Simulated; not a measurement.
## Simulated STM of Fe monolayer on Hf(0001), started ferromagnetic

What would an STM show on Fe monolayer on Hf(0001), started ferromagnetic at several biases?

Main program and level: unnamed code; plane-wave DFT, PBE, built-in PAW, in the first sound run; inputs show where later runs differ.

## (1) Set-up

The cell holds 10 atoms: 8 Hf and 2 Fe. Its edges and angles: a = 6.400 Å, b = 3.200 Å, c = 26.752 Å, α = 90.0°, β = 90.0°, γ = 60.0°. Vacuum lies along c.

## (2) Relaxation

The structure is relaxed first, because levels and dipoles at a surface follow the positions of the outer atoms.

Input file input.yaml:

```yaml
crystal:
  lattice:
    - [6.4, 0.0, 0.0]
    - [1.6, 2.7712812921, 0.0]
    - [0.0, 0.0, 26.7516288]
  atoms:
    - { symbol: Hf, position: [0.0, 0.0, 0.3177376624] }
    - { symbol: Hf, position: [0.5, 0.0, 0.3177376624] }
    - { symbol: Hf, position: [0.33333333, 0.66666667, 0.4123562002] }
    - { symbol: Hf, position: [0.83333333, 0.66666667, 0.4123562002] }
    - { symbol: Hf, position: [0.0, 0.0, 0.5069747379] }
    - { symbol: Hf, position: [0.5, 0.0, 0.5069747379] }
    - { symbol: Hf, position: [0.33333333, 0.66666667, 0.6015932757] }
    - { symbol: Hf, position: [0.83333333, 0.66666667, 0.6015932757] }
    - { symbol: Fe, position: [0.0, 0.0, 0.6822623376], spin: 3.0 }
    - { symbol: Fe, position: [0.5, 0.0, 0.6822623376], spin: 3.0 }
magnetization:
  spin_polarized: true
kpoints:
  mp_grid: { grid: [5, 10, 1] }
hamiltonian:
  xc: pbe
scf:
  occupations: { method: fermi_dirac, width: 0.1 }
  convergence: { dr2_threshold: 1.0e-08 }
efield:
  axis: 3
  dipole_correction: true
  ramp_position: 0.97
  ramp_width: 0.06
relax:
  f_tol: 0.015
  max_steps: 90
  constraints: [{ sites: [0, 1, 2, 3] }]
output:
  write_potential: true
  write_density: true
  volumetric_format: npy
```

Run with:

```console
dft run input.yaml --threads 4 --pin off --max-ram 6144MiB --backend cpu --events-out ev --progress --plain --runs-dir out
```

Numbers of over 12 decimals in the logs are rounded to 6 here.

The program printed:

```text
Engine: dft, x86_64-unknown-linux-gnu
Pseudopotentials: kind: paw
Pseudopotential: Hf, paw, valence charge 26, recommended cutoff 420 eV (normal), Hf.paw
Pseudopotential: Fe, paw, valence charge 16, recommended cutoff 420 eV (normal), Fe.paw
Functional definition: PBE
  parameter kappa = 0.804
  parameter beta = 0.066725
  exchange = pbe_x(kappa = kappa, mu = beta*pi^2/3)
  correlation = pbe_c(beta = beta)
Crystal: 10 atoms, lattice volume = 474.472 Å³
Basis set: ecut = 420 eV, 9361 PW (Γ), exchange–correlation on 90×48×360 points (8 copies of the dense FFT grid, shifted against one another)
Bands: 148, of which v1, the nominal top of the filled ones, is band 120 counted from 1 (119 counted from 0)
Symmetry: 4 space group operations
k-points: 18 of 50 (time reversal used)
Non-local potential: Hf, projectors of the file, l = 0: 3, l = 1: 2, l = 2: 2, l = 3: 3
Non-local potential: Fe, projectors of the file, l = 0: 3, l = 1: 2, l = 2: 3, l = 3: 1
PAW form: soft (Blöchl's): semilocal exchange-correlation on the pseudo side does not see the compensation charge
PAW one-centre angular grid: Hf, 590 points (default); XC on 64 Gauss nodes
PAW one-centre angular grid: Fe, 590 points (default); XC on 64 Gauss nodes
Initial density: superposition of atomic densities (neutral atoms: chi_scale 0, normalization atom)
Starting moments: Σ|m| = 6 μB on 2 of 10 sites
Initial wavefunctions: pseudopotential atomic-orbital guess
Functional: x = pbe(κ = 0.804, μ = 0.219515), c = pbe(β = 0.066725)
SCF iter   1: F=—  HF=-134729.903865 eV  |F-HF|=—  |Δ(HF+E_count)|=         —  Δρ=1.95e-2 (↑1.65e-2 ↓1.95e-2)  dr2=7.86e1  dr2_m=3.75e-1  M=5.944 μB ∫|m|=6.794 μB  β_m=1.00  ethr=3.10e-3  p=-0.000 e·Å  D=-9.17e-8 V/Å  ΔV_dip=0.00 eV  dr2_dipole=6.25e0  V_vac-E_F(+/−)=6.68/6.68 eV  ⟨swp⟩=6.7  Hψ=17964  notcnv=0  defer=55
Mixer restart at iter 1: flushing history
efield: sawtooth ramp at fractional position 0.9700 (set: `efield.ramp_position`, or a place that a band, a saddle search or an elastic batch's reference lends), width 0.0600; the density the first Hamiltonian is built on has a dipole p = -0.000 e·Å; the dipole correction subtracts the counter field D = -9.17e-8 V/Å, which shifts the + side's vacuum level by +0.00 eV against the − side's; the planar-averaged density in the ramp window peaks in size at 5.1e-6 e/Å³
preconditioner: auto → LDOS  [metal: Δε(μ)=0.002 eV  Ē_g=15.757 eV  σ=0.100 eV  W_gap=0.01  n_scr=126 (ndim 8)  ℏωp=24.6 eV  f_vac=0.504  D(μ)=15.30/eV (n_scr^D=122)]
spin=Collinear: LDOS preconditioning applied to the charge; magnetization (m = ρ↑ − ρ↓) channel mixes plain (no charge-response kernel on spin).
SCF iter   2: F=—  HF=-134727.435355 eV  |F-HF|=—  |Δ(HF+E_count)|=    2.47e0  Δρ=1.10e-2 (↑1.04e-2 ↓1.10e-2)  dr2=2.97e1  dr2_m=5.09e-3  M=5.880 μB ∫|m|=6.994 μB  β_m=0.45  ethr=3.10e-3  p=-0.001 e·Å  D=-5.69e-4 V/Å  ΔV_dip=0.02 eV  dr2_dipole=1.23e0  V_vac-E_F(+/−)=5.50/5.49 eV  ⟨swp⟩=2.6  Hψ=7583  notcnv=0  defer=163
density mixer auto → msr1: a metal under ldos (density of states about μ 1.55 of a free-electron gas's, 126 screened modes)
SCF iter   3: F=—  HF=-134726.459972 eV  |F-HF|=—  |Δ(HF+E_count)|=   9.75e-1  Δρ=9.83e-3 (↑9.83e-3 ↓5.28e-3)  dr2=6.41e0  dr2_m=1.65e-1  M=5.733 μB ∫|m|=7.079 μB  β_m=0.54  ethr=3.10e-3  p=-0.003 e·Å  D=-1.30e-3 V/Å  ΔV_dip=0.03 eV  dr2_dipole=4.20e0  V_vac-E_F(+/−)=4.00/3.97 eV  ⟨swp⟩=3.4  Hψ=7693  notcnv=0  defer=163
SCF iter   4: F=—  HF=-134726.474901 eV  |F-HF|=—  |Δ(HF+E_count)|=   1.49e-2  Δρ=5.57e-3 (↑5.57e-3 ↓2.86e-3)  dr2=7.87e-1  dr2_m=4.44e-2  M=5.705 μB ∫|m|=6.970 μB  β_m=0.63  ethr=2.67e-3  p=0.026 e·Å  D=1.01e-2 V/Å  ΔV_dip=-0.27 eV  dr2_dipole=3.94e-1  V_vac-E_F(+/−)=4.12/4.39 eV  ⟨swp⟩=2.2  Hψ=6206  notcnv=0  defer=157
SCF iter   5: F=—  HF=-134726.506290 eV  |F-HF|=—  |Δ(HF+E_count)|=   3.14e-2  Δρ=2.01e-3 (↑2.01e-3 ↓1.93e-3)  dr2=2.78e-1  dr2_m=1.04e-2  M=5.583 μB ∫|m|=6.820 μB  β_m=0.54  ethr=3.28e-4  p=0.052 e·Å  D=1.99e-2 V/Å  ΔV_dip=-0.53 eV  dr2_dipole=9.24e-2  V_vac-E_F(+/−)=3.98/4.52 eV  ⟨swp⟩=2.1  Hψ=8471  notcnv=0  defer=171
SCF iter   6: F=—  HF=-134726.499094 eV  |F-HF|=—  |Δ(HF+E_count)|=         —  Δρ=2.70e-3 (↑1.50e-3 ↓2.70e-3)  dr2=3.67e-1  dr2_m=1.69e-2  M=5.485 μB ∫|m|=6.714 μB  β_m=0.54  ethr=1.16e-4  p=0.056 e·Å  D=2.12e-2 V/Å  ΔV_dip=-0.57 eV  dr2_dipole=2.21e-1  V_vac-E_F(+/−)=3.93/4.49 eV  ⟨swp⟩=2.1  Hψ=7231  notcnv=0  defer=163
SCF iter   7: F=—  HF=-134726.498885 eV  |F-HF|=—  |Δ(HF+E_count)|=   2.09e-4  Δρ=1.29e-3 (↑8.42e-4 ↓1.29e-3)  dr2=2.48e-1  dr2_m=3.34e-3  M=5.499 μB ∫|m|=6.722 μB  β_m=0.69  ethr=1.16e-4  p=0.057 e·Å  D=2.17e-2 V/Å  ΔV_dip=-0.58 eV  dr2_dipole=1.34e-1  V_vac-E_F(+/−)=3.90/4.48 eV  ⟨swp⟩=1.2  Hψ=5343  notcnv=0  defer=163
SCF iter   8: F=—  HF=-134726.497111 eV  |F-HF|=—  |Δ(HF+E_count)|=   1.77e-3  Δρ=5.19e-4 (↑2.70e-4 ↓5.19e-4)  dr2=4.75e-2  dr2_m=3.20e-4  M=5.506 μB ∫|m|=6.731 μB  β_m=0.74  ethr=1.03e-4  p=0.055 e·Å  D=2.11e-2 V/Å  ΔV_dip=-0.57 eV  dr2_dipole=2.04e-2  V_vac-E_F(+/−)=3.85/4.42 eV  ⟨swp⟩=1.1  Hψ=5331  notcnv=0  defer=163
SCF iter   9: F=—  HF=-134726.496521 eV  |F-HF|=—  |Δ(HF+E_count)|=   5.90e-4  Δρ=1.29e-4 (↑9.93e-5 ↓1.29e-4)  dr2=7.93e-5  dr2_m=3.85e-5  M=5.504 μB ∫|m|=6.735 μB  β_m=0.75  ethr=1.98e-5  p=0.055 e·Å  D=2.10e-2 V/Å  ΔV_dip=-0.56 eV  dr2_dipole=2.66e-6  V_vac-E_F(+/−)=3.81/4.37 eV  ⟨swp⟩=1.0  Hψ=5443  notcnv=0  defer=163
SCF iter  10: F=—  HF=-134726.496680 eV  |F-HF|=—  |Δ(HF+E_count)|=   1.59e-4  Δρ=6.94e-5 (↑6.58e-5 ↓6.94e-5)  dr2=7.07e-4  dr2_m=9.51e-6  M=5.501 μB ∫|m|=6.734 μB  β_m=0.75  ethr=3.31e-8  p=0.055 e·Å  D=2.10e-2 V/Å  ΔV_dip=-0.56 eV  dr2_dipole=2.18e-4  V_vac-E_F(+/−)=3.79/4.36 eV  ⟨swp⟩=3.2  Hψ=12200  notcnv=0  defer=163
SCF iter  11: F=—  HF=-134726.496671 eV  |F-HF|=—  |Δ(HF+E_count)|=   9.10e-6  Δρ=4.25e-5 (↑1.90e-5 ↓4.25e-5)  dr2=2.11e-5  dr2_m=2.35e-6  M=5.502 μB ∫|m|=6.734 μB  β_m=0.72  ethr=3.31e-8  p=0.055 e·Å  D=2.10e-2 V/Å  ΔV_dip=-0.56 eV  dr2_dipole=1.01e-5  V_vac-E_F(+/−)=3.80/4.36 eV  ⟨swp⟩=2.1  Hψ=9831  notcnv=0  defer=163
SCF iter  12: F=—  HF=-134726.496673 eV  |F-HF|=—  |Δ(HF+E_count)|=   2.29e-6  Δρ=2.77e-5 (↑9.51e-6 ↓2.77e-5)  dr2=9.06e-6  dr2_m=1.07e-6  M=5.501 μB ∫|m|=6.735 μB  β_m=0.78  ethr=8.78e-9  p=0.055 e·Å  D=2.11e-2 V/Å  ΔV_dip=-0.56 eV  dr2_dipole=2.28e-6  V_vac-E_F(+/−)=3.80/4.36 eV  ⟨swp⟩=2.1  Hψ=9788  notcnv=0  defer=163
[...]
density mixer auto → msr1: a metal under ldos (density of states about μ 1.54 of a free-electron gas's, 126 screened modes)
SCF iter   3: F=—  HF=-134726.761036 eV  |F-HF|=—  |Δ(HF+E_count)|=   1.41e-2  Δρ=1.70e-3 (↑1.70e-3 ↓1.13e-3)  dr2=2.24e-2  dr2_m=7.95e-3  M=4.660 μB ∫|m|=6.367 μB  β_m=0.66  ethr=1.41e-4  p=0.052 e·Å  D=1.98e-2 V/Å  ΔV_dip=-0.53 eV  dr2_dipole=4.15e-3  V_vac-E_F(+/−)=3.83/4.36 eV  ⟨swp⟩=1.0  Hψ=5329  notcnv=0  defer=176
SCF iter   4: F=—  HF=-134726.768534 eV  |F-HF|=—  |Δ(HF+E_count)|=   7.50e-3  Δρ=3.91e-4 (↑2.30e-4 ↓3.91e-4)  dr2=1.39e-3  dr2_m=1.59e-4  M=4.639 μB ∫|m|=6.327 μB  β_m=0.62  ethr=9.32e-6  p=0.051 e·Å  D=1.93e-2 V/Å  ΔV_dip=-0.52 eV  dr2_dipole=1.84e-4  V_vac-E_F(+/−)=3.84/4.36 eV  ⟨swp⟩=2.0  Hψ=9845  notcnv=0  defer=176
SCF iter   5: F=—  HF=-134726.768447 eV  |F-HF|=—  |Δ(HF+E_count)|=   8.67e-5  Δρ=2.04e-4 (↑2.04e-4 ↓1.27e-4)  dr2=4.61e-4  dr2_m=9.40e-5  M=4.633 μB ∫|m|=6.316 μB  β_m=0.67  ethr=5.78e-7  p=0.050 e·Å  D=1.91e-2 V/Å  ΔV_dip=-0.51 eV  dr2_dipole=2.64e-4  V_vac-E_F(+/−)=3.85/4.36 eV  ⟨swp⟩=2.0  Hψ=9911  notcnv=0  defer=176
SCF iter   6: F=—  HF=-134726.768451 eV  |F-HF|=—  |Δ(HF+E_count)|=   3.46e-6  Δρ=1.11e-4 (↑5.48e-5 ↓1.11e-4)  dr2=1.46e-4  dr2_m=1.18e-5  M=4.631 μB ∫|m|=6.312 μB  β_m=0.58  ethr=1.92e-7  p=0.049 e·Å  D=1.88e-2 V/Å  ΔV_dip=-0.50 eV  dr2_dipole=2.48e-5  V_vac-E_F(+/−)=3.86/4.36 eV  ⟨swp⟩=2.2  Hψ=9291  notcnv=0  defer=176
SCF iter   7: F=—  HF=-134726.768436 eV  |F-HF|=—  |Δ(HF+E_count)|=   1.48e-5  Δρ=1.72e-5 (↑1.19e-5 ↓1.72e-5)  dr2=4.68e-6  dr2_m=4.43e-7  M=4.631 μB ∫|m|=6.310 μB  β_m=0.61  ethr=6.08e-8  p=0.049 e·Å  D=1.87e-2 V/Å  ΔV_dip=-0.50 eV  dr2_dipole=1.10e-6  V_vac-E_F(+/−)=3.86/4.36 eV  ⟨swp⟩=2.0  Hψ=8551  notcnv=0  defer=176
SCF iter   8: F=—  HF=-134726.768437 eV  |F-HF|=—  |Δ(HF+E_count)|=   9.29e-7  Δρ=8.73e-6 (↑7.30e-6 ↓8.73e-6)  dr2=9.34e-7  dr2_m=2.07e-7  M=4.630 μB ∫|m|=6.309 μB  β_m=0.67  ethr=1.95e-9  p=0.049 e·Å  D=1.87e-2 V/Å  ΔV_dip=-0.50 eV  dr2_dipole=3.62e-7  V_vac-E_F(+/−)=3.86/4.36 eV  ⟨swp⟩=2.0  Hψ=9499  notcnv=0  defer=176
SCF iter   9: F=—  HF=-134726.768437 eV  |F-HF|=—  |Δ(HF+E_count)|=   4.62e-7  Δρ=6.86e-6 (↑3.28e-6 ↓6.86e-6)  dr2=4.29e-7  dr2_m=7.08e-8  M=4.630 μB ∫|m|=6.309 μB  β_m=0.62  ethr=3.89e-10  p=0.049 e·Å  D=1.87e-2 V/Å  ΔV_dip=-0.50 eV  dr2_dipole=1.43e-7  V_vac-E_F(+/−)=3.86/4.36 eV  ⟨swp⟩=2.0  Hψ=8885  notcnv=0  defer=176
SCF iter  10: F=—  HF=-134726.768437 eV  |F-HF|=—  |Δ(HF+E_count)|=   1.58e-7  Δρ=2.70e-6 (↑1.40e-6 ↓2.70e-6)  dr2=5.89e-8  dr2_m=1.30e-8  M=4.629 μB ∫|m|=6.308 μB  β_m=0.74  ethr=1.79e-10  p=0.049 e·Å  D=1.87e-2 V/Å  ΔV_dip=-0.50 eV  dr2_dipole=3.01e-8  V_vac-E_F(+/−)=3.86/4.36 eV  ⟨swp⟩=2.0  Hψ=8005  notcnv=0  defer=176
SCF iter  11: F=-134726.768437 eV  HF=-134726.768437 eV  |F-HF|=1.54e-9  |Δ(HF+E_count)|=   5.16e-8  Δρ=9.56e-7 (↑6.48e-7 ↓9.56e-7)  dr2=3.97e-9  dr2_m=1.86e-9  M=4.629 μB ∫|m|=6.308 μB  ethr=4.17e-12  p=0.049 e·Å  D=1.87e-2 V/Å  ΔV_dip=-0.50 eV  dr2_dipole=5.20e-10  V_vac-E_F(+/−)=3.86/4.36 eV  ⟨swp⟩=7.5  Hψ=40535  notcnv=0
SCF 3 converged in 11 iterations: F = -134726.768437 eV  dr2 = 3.97e-9
relax step   3: F+E_penalty+E_count = -134726.76843732 eV  Δ(F+E_penalty+E_count) = -1.690e-2 eV  max|allowed force component| = 1.100e-2 eV/Å  Δτ_max = 0.0770 Å  (11 SCF iters, accepted)
NSCF: frozen V_eff on 18 k-points
the band table was solved once a step of the walk had ended and its energy, with any forces and stress, was formed, with the checks that follow a solve (22275 applications of the Hamiltonian). They found nothing against the state; the energy, forces and stress were not computed again (output.eigenvalues in the input reference)
WARN: The output density's exchange-correlation potential varies sharply where the density is thin. Do not read a vacuum level from v_tot or v_xc, or from such a field of the output density. On a cell that repeats whose density bears no net charge and no dipole along the vacuum's axis use v_es (v_loc + v_h of the components); under efield.dipole_correction with no amplitude use v_es + v_field, which holds any externa [...]
SCF converged after 11 iterations
Magnetization: 4.6290 μB (122.3145 up, 117.6855 down)
Absolute magnetization: 6.3143 μB (∫|ρ↑−ρ↓|, with the PAW one-centre terms)
Spin contamination: 0.9646 ħ² per cell (⟨S²⟩ above its minimum at these occupations)
Per-site moments (μB) at R_I (Å): [(0.0088977, 1.292666), (0.0088977, 1.292666), (-0.0068358, 1.292666), (-0.0068358, 1.292666), (0.053383, 1.305306), (0.053383, 1.305306), (-0.183969, 1.086361), (-0.183969, 1.086361), (2.491789, 1.086361), (2.491789, 1.086361)]
Free energy (F): -134726.768437 eV
Harris-Foulkes:  -134726.768437 eV  (|F-HF|=1.54e-9)
Internal energy: -134726.279020 eV  (E = F + TS)
E sigma→0 (E₀):  -134726.523729 eV
Entropy (-TS):   -0.489417 eV (-48.942 meV/atom)
Fermi energy:    6.120734 eV
Dipole field:    D = 0.018703 V/Å  (p = 0.049040 e·Å, saw-weighted, corrected)
Work function:   Φ+ = 3.8605 eV   Φ− = 4.3608 eV
Levels:          The Fermi level and band energies are counted from a zero that moves with the ramp; work functions are not
--- Per-component energies (eV) ---
  E_band       = -3376.869114
  E_kinetic    = 4084.255008
  E_local      = -472396.368599  (includes V_loc(G=0)·N_el)
  E_nonlocal   = -9504.058059
  E_hartree    = 233048.285902
  E_xc         = -2627.314660
  E_vxc        = -2420.245941  (∫ρ·V_xc dr)
  E_paw        = -58164.079119  (= ΣΔE_a)
  E_vpaw       = 10761.673120  (= ΣTr[D̂ρ^β])
  E_aug_tail   = 0.001599  (compensation charges beyond the density's cutoff)
  E_efield     = 0.000459  (sawtooth field / dipole correction)
  E_vefield    = 1.288740  (∫n·V_field dr)
  E_ewald      = 170832.998449
  E_smearing   = -0.489417  (= −TS)
  E_closure    = -0.000000  (closes the sum)
  Σ components = -134726.768437   (vs F -134726.768437, Δ=0.00e0)
--- Forces (eV/Å), atoms counted from 1 ---
  atom   1  Hf    -0.00000003     0.00000002     0.59851066
  atom   2  Hf    -0.00000003     0.00000002     0.59851066
  atom   3  Hf    -0.00000008     0.00000005    -0.59876254
  atom   4  Hf    -0.00000008     0.00000005    -0.59876254
  atom   5  Hf     0.00000005    -0.00000003    -0.00020102
  atom   6  Hf     0.00000005    -0.00000003    -0.00020102
  atom   7  Hf    -0.00000074     0.00000042     0.01099689
  atom   8  Hf    -0.00000074     0.00000042     0.01099689
  atom   9  Fe     0.00000082    -0.00000047    -0.01051781
  atom  10  Fe     0.00000082    -0.00000047    -0.01051781
  max |Σ_I F_I| component: 5.24e-5 eV/Å
--- Band table (eV; the first three rows and the last of 36) ---
  k-point 0 ↑: bands = [... 116 lower, 5.1084, 5.2138, 5.8586, 6.0528, 6.4580, 6.5052, 6.6662, 7.2239, ... 24 higher]
  k-point 1 ↑: bands = [... 116 lower, 5.1782, 5.2743, 5.9233, 5.9715, 6.2225, 6.3390, 6.5825, 6.8466, ... 24 higher]
  k-point 2 ↑: bands = [... 116 lower, 5.1388, 5.4983, 5.5510, 5.6814, 5.7460, 6.0005, 6.1420, 6.3727, ... 24 higher]
  k-point 17 ↓: bands = [... 116 lower, 5.8934, 5.8934, 6.1445, 6.1445, 6.5876, 6.5876, 6.8498, 6.8498, ... 24 higher]
--- Relaxed structure (3 steps of the walk, 3 accepted, 0 SCFs on fresh bases) ---
  F+E_penalty+E_count = -134726.76843732 eV   max|allowed force component| = 1.100e-2 eV/Å
  atoms:
    - { symbol: Hf, position: [0.0, 0.0, 0.317738] }
    - { symbol: Hf, position: [0.5, 0, 0.317738] }
    - { symbol: Hf, position: [0.333333, 0.66666667, 0.4123562002] }
    - { symbol: Hf, position: [0.83333333, 0.666667, 0.4123562002] }
    - { symbol: Hf, position: [-1.0519094843604317e-8, 1.051909484294795e-8, 0.508389] }
    - { symbol: Hf, position: [0.500000, 1.0519094842947954e-8, 0.508389] }
    - { symbol: Hf, position: [0.333333, 0.666667, 0.604522] }
    - { symbol: Hf, position: [0.833333, 0.666667, 0.604522] }
    - { symbol: Fe, position: [-1.1774782486313785e-7, 1.1774782486665646e-7, 0.674680] }
    - { symbol: Fe, position: [0.500000, 1.1774782486665646e-7, 0.674680] }
```

It took 3 min on 4 threads of Intel Xeon 6975P-C (Granite Rapids), shared host; peak memory 2.8 GiB; 12 min of CPU time.

Step by step:

| step | energy less that of the first step (eV) | largest force component (eV/Å) |
| --- | --- | --- |
| 1 | 0.0000 | 0.8473 |
| 2 | -0.2549 | 0.2549 |
| 3 | -0.2718 | 0.0110 |

The run keeps the 4 symmetry operations that it works with, so distortions that break them were not tested.

The atoms that moved most (Å):

| atom | dx | dy | dz | length |
| --- | --- | --- | --- | --- |
| Fe9 | 0.000 | 0.000 | -0.203 | 0.203 |
| Fe10 | 0.000 | 0.000 | -0.203 | 0.203 |
| Hf7 | 0.000 | 0.000 | 0.078 | 0.078 |
| Hf8 | 0.000 | 0.000 | 0.078 | 0.078 |
| Hf5 | 0.000 | 0.000 | 0.038 | 0.038 |
| Hf6 | 0.000 | 0.000 | 0.038 | 0.038 |

The relaxed structure:

```cif
data_structure
_symmetry_space_group_name_H-M 'P 1'
_symmetry_Int_Tables_number 1
_cell_length_a 6.4000
_cell_length_b 3.2000
_cell_length_c 26.7516
_cell_angle_alpha 90.000
_cell_angle_beta 90.000
_cell_angle_gamma 60.000
_cell_volume 474.47
loop_
_atom_site_label
_atom_site_type_symbol
_atom_site_fract_x
_atom_site_fract_y
_atom_site_fract_z
_atom_site_occupancy
Hf1 Hf 0.00000 0.00000 0.31774 1
Hf2 Hf 0.50000 0.00000 0.31774 1
Hf3 Hf 0.33333 0.66667 0.41236 1
Hf4 Hf 0.83333 0.66667 0.41236 1
Hf5 Hf 0.00000 0.00000 0.50839 1
Hf6 Hf 0.50000 0.00000 0.50839 1
Hf7 Hf 0.33333 0.66667 0.60452 1
Hf8 Hf 0.83333 0.66667 0.60452 1
Fe9 Fe 0.00000 0.00000 0.67468 1
Fe10 Fe 0.50000 0.00000 0.67468 1
```

This step gave:

```
energy at zero smearing        : -134726.5237 eV
total moment                   : 4.629 μB
work function, upper face      : 3.860 eV
work function, lower face      : 4.361 eV
dipole along the normal        : 0.04904 e·Å
step between the vacuum levels : -0.5003 eV
```

Site moment by atom:

| atom | site moment (μB) |
| --- | --- |
| Hf1 | 0.01 |
| Hf2 | 0.01 |
| Hf3 | -0.01 |
| Hf4 | -0.01 |
| Hf5 | 0.05 |
| Hf6 | 0.05 |
| Hf7 | -0.18 |
| Hf8 | -0.18 |
| Fe9 | 2.49 |
| Fe10 | 2.49 |

The relaxation took 3 steps and lowered the energy by 0.27 eV; the largest force on the free atoms ends at 0.011 eV/Å.

The work function of the upper face is 3.86 eV.

[end of part 1 of 4]

[Logs are printed without paths, hosts, clocks, repeated set-up lines and the standing remarks that a program may print on its own settings, such as how far it seeks lower states.]

[Hosts, paths, dates, database ids (printed as entryN), source tags and the programs' standing remarks are cut or masked in the printed files.]
